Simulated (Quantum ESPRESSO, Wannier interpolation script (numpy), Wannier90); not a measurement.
# 1T WSSe monolayer: spin Hall conductivity from Wannier functions, part 2 of 3

Aim: the intrinsic spin Hall conductivity of 1T WSSe monolayer and its change with filling.

Quantum ESPRESSO and Wannier90; PBE, plane waves, spinors with spin–orbit coupling; Wannier interpolation.

So far. Step 3 (Relaxation): Over 4 geometries the lattice constant goes from 3.236 to 3.236 Å and the thickness between the outer atoms from 3.32 to 3.32 Å; the total force ends at 0.0027 eV/Å. Step 4 (The state with spin–orbit coupling): The run, held to time reversal, converged; its Fermi energy lies at 2.23 eV on this program's zero.

### Step 8. Wannier90

Level of this step: PBE plane-wave DFT on spinors with spin-orbit coupling, PseudoDojo norm-conserving fully relativistic potentials; Wannier functions (Wannier90).

The subspace is chosen for smoothness across the zone with the frozen states kept; with no localisation steps the functions are the projections of the trial orbitals on that subspace.

File w.win:

```
num_wann = 28
num_bands = 94
exclude_bands = 1-18
dis_win_max = 23.85
dis_froz_max = 5.23
dis_num_iter = 100
dis_conv_tol = 1e-7
dis_mix_ratio = 0.8
num_iter = 0
conv_tol = 1e-6
conv_window = 4
num_print_cycles = 50
guiding_centres = true
spinors = true
spn_formatted = true
write_u_matrices = true
begin projections
f=-0.000000,-0.000000,0.504869:s;d
f=0.333333,0.666667,0.600278:s;p
f=0.666667,0.333333,0.394853:s;p
end projections
begin unit_cell_cart
ang
 3.23557436 0.00000000 0.00000000
 -1.61778718 2.80208959 0.00000000
 0.00000000 0.00000000 16.16000000
end unit_cell_cart
begin atoms_frac
W -0.00000000 -0.00000000 0.50486881
S 0.33333333 0.66666667 0.60027779
Se 0.66666667 0.33333333 0.39485340
end atoms_frac
mp_grid = 5 5 1
begin kpoints
 0.0000000000 0.0000000000 0.0000000000
 0.0000000000 0.2000000000 0.0000000000
 0.0000000000 0.4000000000 0.0000000000
 ... (the rest of the uniform mesh)
end kpoints
```

Launch:

```console
$ OMP_NUM_THREADS=1 mpirun -n 4 wannier90.x w > wannier90.out
```

The program printed:

```text
[excerpt: banners, tables of k-points and intermediate centres left out]
                                    SYSTEM
                                    ------
                              Lattice Vectors (Ang)
                    a_1     3.235574   0.000000   0.000000
                    a_2    -1.617787   2.802090   0.000000
                    a_3     0.000000   0.000000  16.160000
                   Unit Cell Volume:     146.51253  (Ang^3)
                        Reciprocal-Space Vectors (Ang^-1)
                    b_1     1.941907   1.121161  -0.000000
                    b_2     0.000000   2.242321   0.000000
                    b_3     0.000000  -0.000000   0.388811
 *----------------------------------------------------------------------------*
 |   Site       Fractional Coordinate          Cartesian Coordinate (Ang)     |
 +----------------------------------------------------------------------------+
 | w    1   0.00000   0.00000   0.50487   |    0.00000   0.00000   8.15868    |
 | s    1   0.33333   0.66667   0.60028   |   -0.00000   1.86806   9.70049    |
 | se   1   0.66667   0.33333   0.39485   |    1.61779   0.93403   6.38083    |
 *----------------------------------------------------------------------------*
                                ------------
[... cut ...]
  WF centre and spread   10  ( -0.000000, -0.039567,  8.169393 )     1.58747942
  WF centre and spread   11  (  0.000000,  0.040091,  8.169393 )     1.58752170
  WF centre and spread   12  (  0.000000,  0.040091,  8.169393 )     1.58752170
  WF centre and spread   13  ( -0.000015,  1.868069,  9.668137 )     1.20744350
  WF centre and spread   14  ( -0.000015,  1.868069,  9.668137 )     1.20744350
  WF centre and spread   15  ( -0.000001,  1.868060,  9.652140 )     1.91151439
  WF centre and spread   16  ( -0.000001,  1.868060,  9.652140 )     1.91151439
  WF centre and spread   17  (  0.000015,  1.898327,  9.611233 )     1.78651973
  WF centre and spread   18  (  0.000015,  1.898327,  9.611233 )     1.78651973
  WF centre and spread   19  ( -0.000001,  1.836361,  9.611234 )     1.78656595
  WF centre and spread   20  ( -0.000001,  1.836361,  9.611234 )     1.78656595
  WF centre and spread   21  (  1.617802,  0.934021,  6.387855 )     1.02876431
  WF centre and spread   22  (  1.617802,  0.934021,  6.387855 )     1.02876431
  WF centre and spread   23  (  1.617788,  0.934030,  6.358691 )     1.69709640
  WF centre and spread   24  (  1.617788,  0.934030,  6.358691 )     1.69709640
  WF centre and spread   25  (  1.617774,  1.008157,  6.324129 )     1.56871474
  WF centre and spread   26  (  1.617774,  1.008157,  6.324129 )     1.56871474
  WF centre and spread   27  (  1.617788,  0.857348,  6.324131 )     1.56882151
  WF centre and spread   28  (  1.617788,  0.857348,  6.324131 )     1.56882151
  Sum of centres and spreads ( 12.942285, 22.410876,223.867920 )    46.49371900
         Spreads (Ang^2)       Omega I      =    33.647500528
        ================       Omega D      =     0.086739497
                               Omega OD     =    12.759478980
    Final Spread (Ang^2)       Omega Total  =    46.493719005
 Writing checkpoint file w.chk... done
 *---------------------------------------------------------------------------*
 |                               PLOTTING                                    |
 *---------------------------------------------------------------------------*
 *===========================================================================*
 *===========================================================================*
 All done: wannier90 exiting
```

Wannier90's subspace iteration was stopped at its cap, which is common practice; the check of the interpolation is the first test of the model.

Read from the output:

```
gauge-invariant spread : 33.65 Å²
diagonal spread        : 0.08674 Å²
off-diagonal spread    : 12.76 Å²
total spread           : 46.49 Å²
```

### Step 9. Check of the interpolation

Before any sum the model is held against the path.

File w.win:

```
(the same file with)
geninterp = true
```

Launch:

```console
$ OMP_NUM_THREADS=1 postw90.x w > geninterp.out
```

The program printed:

```text
[excerpt: banners, tables of k-points and intermediate centres left out]
                                    SYSTEM
                                    ------
                              Lattice Vectors (Ang)
                    a_1     3.235574   0.000000   0.000000
                    a_2    -1.617787   2.802090   0.000000
                    a_3     0.000000   0.000000  16.160000
                   Unit Cell Volume:     146.51253  (Ang^3)
                        Reciprocal-Space Vectors (Ang^-1)
                    b_1     1.941907   1.121161  -0.000000
                    b_2     0.000000   2.242321   0.000000
                    b_3     0.000000  -0.000000   0.388811
 *----------------------------------------------------------------------------*
 |   Site       Fractional Coordinate          Cartesian Coordinate (Ang)     |
 +----------------------------------------------------------------------------+
 | w    1   0.00000   0.00000   0.50487   |    0.00000   0.00000   8.15868    |
 | s    1   0.33333   0.66667   0.60028   |   -0.00000   1.86806   9.70049    |
 | se   1   0.66667   0.33333   0.39485   |    1.61779   0.93403   6.38083    |
 *----------------------------------------------------------------------------*
 *-------------------------------- POSTW90 -----------------------------------*
 |  Number of Wannier Functions               :                28             |
 |  Number of electrons per state             :                 1             |
 |  Scissor shift applied to conduction bands :             0.000             |
 |  Number of valence bands                   :       not defined             |
 |  Fermi energy (eV)                         :             0.000             |
 |  Output verbosity (1=low, 5=high)          :                 1             |
[... cut ...]
 *----------------------------------------------------------------------------*
 *----------------------------------------------------------------------------*
 *------------------------Generic Band Interpolation--------------------------*
 |  Compute Properties at given k-points      :                 T             |
 |  Calculate band gradients                  :                 F             |
 |  Write data into a single file             :                 T             |
 *----------------------------------------------------------------------------*
 *---------------------------------- K-MESH ----------------------------------*
 +----------------------------------------------------------------------------+
 |                    Distance to Nearest-Neighbour Shells                    |
 |                    ------------------------------------                    |
 |          Shell             Distance (Ang^-1)          Multiplicity         |
 |          -----             -----------------          ------------         |
 +----------------------------------------------------------------------------+
 | The b-vectors are chosen automatically                                     |
 | The following shells are used:                       1,  2                 |
 +----------------------------------------------------------------------------+
 |                        Shell   # Nearest-Neighbours                        |
 |                        -----   --------------------                        |
 |                          1               2                                 |
 |                          2               6                                 |
 +----------------------------------------------------------------------------+
 | Completeness relation is fully satisfied [Eq. (B1), PRB 56, 12847 (1997)]  |
 +----------------------------------------------------------------------------+
 |                  b_k Vectors (Ang^-1) and Weights (Ang^2)                  |
 |                  ----------------------------------------                  |
 |            No.         b_k(x)      b_k(y)      b_k(z)        w_b           |
 |            ---        --------------------------------     --------        |
 +----------------------------------------------------------------------------+
 |                           b_k Directions (Ang^-1)                          |
 |                           -----------------------                          |
 |            No.           x           y           z                         |
 |            ---        --------------------------------                     |
 +----------------------------------------------------------------------------+
 Reading restart information from file w.chk :
 written on   at 00:15:08 ... done
 *---------------------------------------------------------------------------*
 |                      Generic Band Interpolation routines                  |
 *---------------------------------------------------------------------------*
 |                                All done.                                  |
 *---------------------------------------------------------------------------*
 *===========================================================================*
 *===========================================================================*
 All done: postw90 exiting
```

Wannier model against the run's bands. Electronic bands along the path, in eV, zero at the Fermi level; # counts the bands kept:

| point | #11 | #12 | #13 | #14 | #15 | #16 | #17 | #18 |
| --- | --- | --- | --- | --- | --- | --- | --- | --- |
| Γ | -0.66 | -0.66 | -0.54 | -0.54 | -0.09 | -0.09 | 0.19 | 0.19 |
| halfway | -1.77 | -1.71 | -1.48 | -1.48 | 0.49 | 0.61 | 1.10 | 1.11 |
| M | -2.12 | -2.12 | -1.50 | -1.50 | 1.47 | 1.47 | 1.93 | 1.93 |
| halfway | -3.21 | -3.18 | -0.74 | -0.71 | 1.19 | 1.29 | 1.66 | 1.82 |
| K | -4.10 | -4.05 | 0.30 | 0.46 | 0.51 | 0.77 | 1.17 | 1.20 |
| halfway | -2.43 | -2.32 | -0.83 | -0.68 | -0.07 | 0.16 | 1.43 | 1.56 |
| Γ | -0.66 | -0.66 | -0.54 | -0.54 | -0.09 | -0.09 | 0.19 | 0.19 |

The same for DFT:

| point | #11 | #12 | #13 | #14 | #15 | #16 | #17 | #18 |
| --- | --- | --- | --- | --- | --- | --- | --- | --- |
| Γ | -0.66 | -0.66 | -0.54 | -0.54 | -0.09 | -0.09 | 0.19 | 0.19 |
| M | -2.14 | -2.14 | -1.56 | -1.56 | 1.59 | 1.59 | 2.16 | 2.16 |
| K | -4.01 | -3.97 | 0.29 | 0.41 | 0.45 | 0.69 | 1.05 | 1.05 |
| Γ | -0.66 | -0.66 | -0.54 | -0.54 | -0.09 | -0.09 | 0.19 | 0.19 |

Read from the output:

* miss along the path near the Fermi energy, r.m.s.: 0.038 eV
* miss along the path near the Fermi energy, largest: 0.1431 eV

(Part 2 of 3 ends here.)

[Logs and program files are shortened in this print: banners, set-up blocks, solver, clock and traceback lines can be left out without a mark of their own.]

[Logs are printed without paths, hosts, clocks, repeated set-up lines and the standing remarks that a program may print on its own settings, such as how far it seeks lower states.]

[Hosts, paths, dates, database ids (printed as entryN), source tags and the programs' standing remarks are cut or masked in the printed files.]

[Where a cell is said to come from a database of computed structures, the database is the Materials Project.]

[Lattice constants of own cells that a recipe calls measured were typed without a cited source.]

[This study's Quantum ESPRESSO runs used version 7.5.]
